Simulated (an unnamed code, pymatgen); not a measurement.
## What cell gives these lines?

Radiation: Fe Kα (mean) X-rays, λ = 1.93735 Å. One phase. It contains Bi, As and Be. Its calculated density is 7.19 g/cm³.

Simulated with pymatgen: kinematic powder X-ray diffraction, neutral independent atoms without anomalous dispersion, Lorentz-polarisation factor of an unpolarised beam without monochromator; isotropic B of 0.16 Å² (Bi), 0.31 Å² (As) and 0.51 Å² (Be). Listed are lines of intensity 1 or more between 10° and 90°.

| 2θ (°) | d (Å) | I |
| --- | --- | --- |
| 16.720 | 6.6626 | 39.0 |
| 32.244 | 3.4884 | 17.6 |
| 33.810 | 3.3313 | 2.1 |
| 40.427 | 2.8035 | 100.0 |
| 44.544 | 2.5558 | 38.9 |
| 47.899 | 2.3863 | 17.6 |
| 51.720 | 2.2209 | 9.1 |
| 53.692 | 2.1450 | 21.6 |
| 57.071 | 2.0278 | 1.2 |
| 64.823 | 1.8072 | 15.1 |
| 67.471 | 1.7442 | 5.2 |
| 70.597 | 1.6764 | 17.4 |
| 71.121 | 1.6656 | 4.1 |
| 74.264 | 1.6047 | 4.1 |
| 75.149 | 1.5885 | 1.1 |
| 79.242 | 1.5190 | 30.7 |
| 87.425 | 1.4018 | 9.1 |
| 87.921 | 1.3955 | 8.6 |
| 88.995 | 1.3821 | 11.8 |
| 89.986 | 1.3701 | 6.2 |

Q: What are the crystal system, the lattice parameters and the possible space groups?

The lines index on tetragonal axes, where 1/d² = (h² + k²)/a² + l²/c². Least squares over the listed lines gives 1/a² = 0.076543 and 1/c² = 0.005632 Å⁻².

| 2θ (°) | 1/d² obs | hkl | 1/d² calc |
| --- | --- | --- | --- |
| 16.720 | 0.02253 | 002 | 0.02253 |
| 32.244 | 0.08218 | 101 | 0.08217 |
| 33.810 | 0.09011 | 004 | 0.09011 |
| 40.427 | 0.12723 | 103 | 0.12723 |
| 44.544 | 0.15308 | 110 | 0.15309 |
| 47.899 | 0.17561 | 112 | 0.17561 |
| 51.720 | 0.20275 | 006 | 0.20275 |
| 53.692 | 0.21734 | 105 | 0.21734 |
| 57.071 | 0.24320 | 114 | 0.24320 |
| 64.823 | 0.30617 | 200 | 0.30617 |
| 67.471 | 0.32869 | 202 | 0.32870 |
| 70.597 | 0.35584 | 116 | 0.35584 |
| 71.121 | 0.36044 | 008 | 0.36045 |
| 74.264 | 0.38835 | 211 | 0.38835 |
| 75.149 | 0.39629 | 204 | 0.39628 |
| 79.242 | 0.43340 | 213 | 0.43340 |
| 87.425 | 0.50892 | 206 | 0.50892 |
| 87.921 | 0.51353 | 118 | 0.51353 |
| 88.995 | 0.52351 | 215 | 0.52351 |
| 89.986 | 0.53273 | 109 | 0.53273 |

Cell: a = 3.6145 Å, c = 13.3251 Å; volume 174.1 Å³.

All indices obey h+k+l=2n, so the lattice is body-centred (I). The space group sets no further condition on zones or rows. Absences alone leave I4, I-4, I4/m, I422, I4mm, I-4m2, I-42m and I4/mmm; intensities must choose among them.

The cell's mass is ρV/1.6605 = 754 u, which 2 × Be2BiAs2 (376.85 u each) matches.

The structure behind the pattern is Be2BiAs2 in I4/mmm (no. 139):

```csv
site,atom,x,y,z
2a,Bi,0,0,0
4e,As,1/2,1/2,0.1435
4d,Be,0,1/2,1/4
```

A made-up structure: cell and coordinates come from a PBEsol relaxation of a made-up starting structure.

Measured cost of the runs behind these results (Be2BiAs2), all on 4 threads of Arm Neoverse N1, shared host:

| program | run | level | atoms | k-mesh | cutoff | wall time |
| --- | --- | --- | --- | --- | --- | --- |
| pymatgen | X-ray powder pattern | – | – | – | – | 1.8 s |
| unnamed code | cell relaxation | PBEsol | 5 | 9×9×9 | 420 eV | 80 s |

[Logs are printed without paths, hosts, clocks, repeated set-up lines and the standing remarks that a program may print on its own settings, such as how far it seeks lower states.]

[A formula made up here can match a known compound.]
